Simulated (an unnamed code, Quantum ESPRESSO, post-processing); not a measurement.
# Screening and band shifts of 2H-NbSSe, 1 layer, part 5 of 6

How does 2H-NbSSe, 1 layer respond to a gate-like field without added charge?

Quantum ESPRESSO 7.5; plane-wave DFT, PBE, GBRV ultrasoft pseudopotentials; geometry and cross-check by the unnamed code with PAW datasets.

So far. Step 12 (Electrostatic potential): The slope in the vacuum is 0.400 eV/Å for an applied 0.40 V/Å, as it should be. Step 13 (Band structure: field 0.4 V/Å): Upper empty bands that drop with the field can be states of the vacuum, held by the sawtooth; they depend on the cell's width.

## 14. Valence density

plot_num = 0 writes the valence density.

Input file f0.rho.in:

```
&inputpp
  prefix = 'f0'
  outdir = './out'
  filplot = 'f0.rho.dat'
  plot_num = 0
/
```

Run with:

```bash
$ OMP_NUM_THREADS=1 mpirun -n 4 pp.x -in f0.rho.in > f0.rho.out
```

Numbers of over 12 decimals in the logs are rounded to 6 here.

The log of the run:

```text
[banner, memory and clock lines left out]
Program POST-PROC v.7.5 starts

          URL

     ./out/f0.save/

     IMPORTANT: XC functional enforced from input :
     Exchange-correlation= PBE
                           (   1   4   3   4   0   0   0)
     Any further DFT definition will be discarded
     Please, verify this is what you really want

     negative rho (up, down):  2.771E-03 0.000E+00

     Adding external electric field

     Computed dipole along edir(3) :
        Dipole               -0.0240 Ry au,         -0.0609 Debye
        Dipole field         -0.0002 Ry au,

        Potential amp.        0.0160 Ry
        Total length         37.1223 bohr

     Calling punch_plot, plot_num =   0
     Writing data to file  f0.rho.dat
     Message from routine chdens:
     namelist plot not found or invalid, exiting
```

Read from the output:

- electrons by integration: 25.00 e

Mean over planes. The valence density, planar mean by z:

```csv
z (Å),"valence density, planar mean (e/Å³)"
5.0,4.8e-5
5.5,2.2e-4
6.0,9.8e-4
6.5,0.00441
7.0,0.0204
7.5,0.0879
8.0,0.258
8.5,0.342
9.0,0.362
9.5,0.391
10.0,0.853
10.5,0.923
11.0,0.570
11.5,0.437
12.0,0.377
12.5,0.244
13.0,0.0658
13.5,0.0133
14.0,0.00263
14.5,5.4e-4
15.0,1.1e-4
15.5,2.3e-5
```

Valence density in the ca plane at fractional y = 0.667, with atoms of Se and S within 0.2 Å of it. It is the smooth field of the valence electrons, not physical close to the nuclei.

Ten steps, logarithmic in the rise over the least value, from '0' (0.0 e/Å³) to '9' (1.7 e/Å³), each cell a mean:
```
00000000000000001234555677655442100000000000
00000000000000001234555677655432100000000000
00000000000000012356666666666653210000000000
00000000000000013567877656678875320000000000
00000000000000124687787656788887521000000000
00000000000000125788978656788888531000000000
00000000000000124787878656788887531000000000
00000000000000024678887656788886420000000000
00000000000000012456776666677764210000000000
```
Columns run along c (16.0 Å, from fractional 0.07 to 0.85 of the cell), rows up along a (3.4 Å). Atoms in or near the plane, at fractional coordinates: Se at (0.42, 0.33), S at (0.58, 0.33).

The density integrates to 25.000 electrons, as the 25 of the input ask.

## 15. Density by pp.x

Input file f2.rho.in:

```
&inputpp
  prefix = 'f2'
  outdir = './out'
  filplot = 'f2.rho.dat'
  plot_num = 0
/
```

Run with:

```bash
$ OMP_NUM_THREADS=1 mpirun -n 4 pp.x -in f2.rho.in > f2.rho.out
```

## 16. Charge moved by a field of 0.2 V/Å

Numbers from this step:

| Quantity | Value |
| --- | --- |
| largest charge moved across a plane | 0.001136 e/Å² |
| dipole step | -1.067 eV |

Table of planar mean by z:

```csv
z (Å),planar mean (e/Å³)
2,1.6e-8
3,1.3e-7
4,1.2e-6
5,1.0e-5
6,8.0e-5
7,4.6e-4
8,4.3e-4
9,1.8e-4
10,-1.7e-4
11,7.2e-5
12,-1.6e-4
13,-6.9e-4
14,-1.3e-4
15,-1.3e-5
16,-1.2e-6
17,-1.0e-7
18,-1.1e-8
```

Table of running integral, electrons below z by z:

```csv
z (Å),"running integral, electrons below z (e/Å²)"
3,6.9e-8
4,6.0e-7
5,5.2e-6
6,4.4e-5
7,2.9e-4
8,9.1e-4
9,0.00110
10,0.00100
11,0.00111
12,9.8e-4
13,3.9e-4
14,5.1e-5
15,4.8e-6
16,4.1e-7
17,3.5e-8
```

## 17. Polarisability from the dipole between 0 and 0.1 V/A

Read from the output:

```
change of slope in the vacuum : 0.10000 eV/Å
polarisability a cell         : 4.284 Å³
sheet polarisability 4πα/A    : 5.335 Å
```

Table of change of the potential energy, second field less first by z:

```csv
z (Å),"change of the potential energy, second field less first (eV)"
0,-0.370
1,-0.649
2,-0.549
3,-0.449
4,-0.349
5,-0.249
6,-0.150
7,-0.0608
8,-0.0122
9,-0.00282
10,-0.00213
11,0.00340
12,0.00725
13,0.0380
14,0.120
15,0.218
16,0.318
17,0.418
18,0.518
19,0.618
20,0.439
```

## 18. Dipole against field

The dipole along the normal, dipole moment by applied field:

```csv
applied field (V/Å),"dipole along the normal, dipole moment (e·Å)"
0.000,-0.0127
0.100,0.0171
0.200,0.0468
0.400,0.106
```

## 19. Cross-check with the unnamed code: field 0.1 V/Å

As a check, the same structure is run in the unnamed code.

Level of this step: plane-wave DFT, PBE, unnamed-code PAW (unnamed code).

Input file input.yaml:

```yaml
crystal:
  lattice:
    - [3.4134576348, 0.0, 0.0]
    - [-1.7067288174, 2.9561410265, 0.0]
    - [0.0, 0.0, 20.4627737684]
  atoms:
    - { symbol: Se, position: [0.3333333333, 0.6666666667, 0.4209873692] }
    - { symbol: Nb, position: [0.0, 0.0, 0.5056283444] }
    - { symbol: S, position: [0.3333333333, 0.6666666667, 0.5789327106] }
kpoints:
  mp_grid: { grid: [12, 12, 1] }
hamiltonian:
  xc: pbe
scf:
  occupations: { method: fermi_dirac, width: 0.054 }
  convergence: { dr2_threshold: 1.0e-09 }
efield:
  axis: 3
  dipole_correction: true
  ramp_position: 0.97
  ramp_width: 0.04
  amplitude: 0.1
output:
  write_potential: true
  write_density: true
  volumetric_format: npy
```

Run with:

```bash
$ dft run input.yaml --threads 4 --pin off --max-ram 8192MiB --backend cpu --events-out ev --progress --plain --runs-dir out
```

The log of the run:

```text
[...]
Crystal: 3 atoms, lattice volume = 206.483 Å³
Basis set: ecut = 420 eV, 4053 PW (Γ)
Bands: 22, of which v1, the nominal top of the filled ones, is band 18 counted from 1 (17 counted from 0)
Symmetry: 6 space group operations
[...]
k-points: 19 of 144 (time reversal used)
[...]
SCF iter   1: F=—  HF=-10927.873765 eV  |F-HF|=—  |Δ(HF+E_count)|=         —  Δρ=4.14e-2  dr2=6.41e0  ethr=3.10e-3  p=0.031 e·Å  D=2.69e-2 V/Å  ΔV_dip=-0.55 eV  dr2_dipole=2.53e-3  V_vac-E_F(+/−)=6.55/5.23 eV  ⟨swp⟩=9.4  Hψ=2400  notcnv=0
[...]
SCF iter  12: F=-10926.319185 eV  HF=-10926.319185 eV  |F-HF|=1.66e-10  |Δ(HF+E_count)|=   4.72e-9  Δρ=2.43e-7  dr2=1.35e-10  ethr=2.86e-12  p=0.017 e·Å  D=1.49e-2 V/Å  ΔV_dip=-0.30 eV  dr2_dipole=6.08e-12  V_vac-E_F(+/−)=6.48/4.91 eV  ⟨swp⟩=3.6  Hψ=1210  notcnv=0
SCF 1 converged in 12 iterations: F = -10926.319185 eV  dr2 = 1.35e-10
[...]
WARN: The output density's exchange-correlation potential varies sharply where the density is thin. Do not read a vacuum level from v_tot or v_xc, or from such a field of the output density. On a cell that repeats whose density bears no net charge and no dipole along the vacuum's axis use v_es (v_loc + v_h of the components); under efield.dipole_correction with no amplitude use v_es + v_field, which holds any externa [...]
SCF converged after 12 iterations
Free energy (F): -10926.319185 eV
[...]
Internal energy: -10926.290293 eV  (E = F + TS)
E sigma→0 (E₀):  -10926.304739 eV
Entropy (-TS):   -0.028892 eV (-9.631 meV/atom)
Fermi energy:    -0.977245 eV
Dipole field:    D = 0.014896 V/Å  (p = 0.016997 e·Å, saw-weighted, corrected)
Work function:   not extracted (applied field tilts the vacuum); planar V_es + V_field profile in the machine report
[...]
--- Band table (eV; the first three rows and the last of 19) ---
  k-point 0: bands = [... 14 lower, -2.4276, -1.8840, -1.8840, -0.1380, 1.9462, 1.9462, 2.1654, 2.1654]
  k-point 1: bands = [... 14 lower, -2.6331, -1.9952, -1.8430, -0.2237, 1.7716, 1.9966, 2.0578, 2.1332]
  k-point 2: bands = [... 14 lower, -3.1527, -2.1911, -1.8951, -0.5334, 1.4941, 1.8591, 1.9710, 2.5252]
  k-point 18: bands = [... 14 lower, -4.1987, -3.4586, -2.6242, -0.4991, 0.9697, 2.6047, 2.8254, 3.8094]
```

The job ended after 2.6 s (4 threads; peak memory 0.48 GiB; 9.8 s of CPU time).

This step gave:

| Quantity | Value |
| --- | --- |
| free energy | -10926.3192 eV |
| energy at zero smearing | -10926.3047 eV |
| smearing term TS | 0.02889 eV |
| Fermi energy | -0.9772 eV |
| dipole along the normal | 0.01700 e·Å |

At 0.1 V/Å the unnamed code's dipole is 0.0170 e Å against 0.0171 from pw.x.

## 20. Cross-check with the unnamed code: field -0.1 V/Å

input.yaml is the input of step 19 with these lines changed:

```diff
@@ -21,3 +21,3 @@
   ramp_width: 0.04
-  amplitude: 0.1
+  amplitude: -0.1
 output:
```

The log of the run:

```text
[...]
Crystal: 3 atoms, lattice volume = 206.483 Å³
Basis set: ecut = 420 eV, 4053 PW (Γ)
Bands: 22, of which v1, the nominal top of the filled ones, is band 18 counted from 1 (17 counted from 0)
Symmetry: 6 space group operations
[...]
k-points: 19 of 144 (time reversal used)
[...]
--- Band table (eV; the first three rows and the last of 19) ---
  k-point 0: bands = [... 14 lower, -2.4353, -1.9012, -1.9012, -0.1693, 1.9261, 1.9261, 2.1459, 2.1459]
  k-point 1: bands = [... 14 lower, -2.6455, -2.0117, -1.8554, -0.2539, 1.7611, 1.9663, 2.0418, 2.1095]
  k-point 2: bands = [... 14 lower, -3.1681, -2.2056, -1.9049, -0.5609, 1.4893, 1.8405, 1.9322, 2.5039]
  k-point 18: bands = [... 14 lower, -4.2222, -3.4780, -2.6420, -0.5183, 0.9490, 2.5860, 2.8087, 3.7905]
[key lines of the parts left out:]
SCF converged after 12 iterations
Free energy (F): -10926.321732 eV
Fermi energy:    -1.000413 eV
Dipole field:    D = -0.037199 V/Å  (p = -0.042447 e·Å, saw-weighted, corrected)
```

Run time: 2.7 s. Hardware: 4 threads; peak memory 0.48 GiB; 9.9 s of CPU time.

This step gave:

- free energy: -10926.3217 eV
- energy at zero smearing: -10926.3074 eV
- smearing term TS: 0.02876 eV
- Fermi energy: -1.000 eV
- dipole along the normal: -0.04245 e·Å

## 21. Dipole against field, the unnamed code

Dipole along the normal, dipole moment against applied field:

```csv
applied field (V/Å),"dipole along the normal, dipole moment (e·Å)"
-0.1000,-0.0424
0.0000,-0.0128
0.1000,0.0170
```

[end of part 5 of 6]

[Logs are printed without paths, hosts, clocks, repeated set-up lines and the standing remarks that a program may print on its own settings, such as how far it seeks lower states.]

[Hosts, paths, dates, database ids (printed as entryN), source tags and the programs' standing remarks are cut or masked in the printed files.]

[Maps of the electrostatic potential energy from the unnamed code leave out the sawtooth potential of an applied field or a dipole correction, so their vacuum need not be flat; planar profiles and work functions include it.]
